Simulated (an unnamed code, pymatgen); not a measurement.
**Simulating diffraction from Be3TlN**

Wanted: positions, intensities and indices of the lines of Be3TlN. The structure is made up (other elements in a known structure type) and was relaxed with DFT (PBE) in that symmetry; it need not be stable.

Library: pymatgen 2026.9.24; kinematic powder neutron diffraction, constant wavelength, bound coherent scattering lengths of natural elements, Lorentz factor 1/(sin² θ cos θ), nuclear scattering alone.

## Run 1: neutrons of λ = 1.909 Å

File run.py:

```python
from pymatgen.analysis.diffraction.neutron import NDCalculator
from pymatgen.core import Lattice, Structure

s = Structure.from_spacegroup(
    "Pm-3m", Lattice.cubic(3.77892),
    ["Tl", "N", "Be"],
    [[0, 0, 0],
     [0.5, 0.5, 0.5],
     [0.5, 0, 0.5]], tol=1e-3)
print(s.composition.formula, "|", len(s), "sites | density %.3f g/cm^3" % s.density)
calc = NDCalculator(wavelength=1.909)
pat = calc.get_pattern(s, two_theta_range=(5, 90))
print("2theta      d       I   hkl x multiplicity")
for tt, d, i, hkls in zip(pat.x, pat.d_hkls, pat.y, pat.hkls):
    if i >= 0.5:
        print("%7.3f %7.4f %7.2f  " % (tt, d, i) + " ".join("(" + " ".join(map(str, h["hkl"])) + ")x%d" % h["multiplicity"] for h in hkls))
```

```console
$ python run.py
```

```text
Be3 Tl1 N1 | 5 sites | density 7.552 g/cm^3
2theta      d       I   hkl x multiplicity
 29.261  3.7789   14.52  (1 0 0)x6
 41.858  2.6721   22.96  (1 1 0)x12
 51.888  2.1818   51.42  (1 1 1)x8
 60.685  1.8895  100.00  (2 0 0)x6
 68.777  1.6900   13.62  (2 1 0)x24
 76.443  1.5427   18.20  (2 1 1)x24
```

Run time: 1.3 s on 4 threads of Arm Neoverse V1, with other jobs on the host, peak memory 0.16 GiB.

6 lines are printed; the strongest is 200 at 60.69° (d = 1.889 Å).

**Reading.** The cell of run 1 is cubic, Pm-3m. In the true structure no condition holds for general hkl: the lattice is primitive. The space group sets no further condition on zones or rows. Absences alone leave P23, Pm-3, P432, P-43m and Pm-3m; intensities must choose among them.

[Logs are printed without paths, hosts, clocks, repeated set-up lines and the standing remarks that a program may print on its own settings, such as how far it seeks lower states.]

[A formula made up here can match a known compound.]
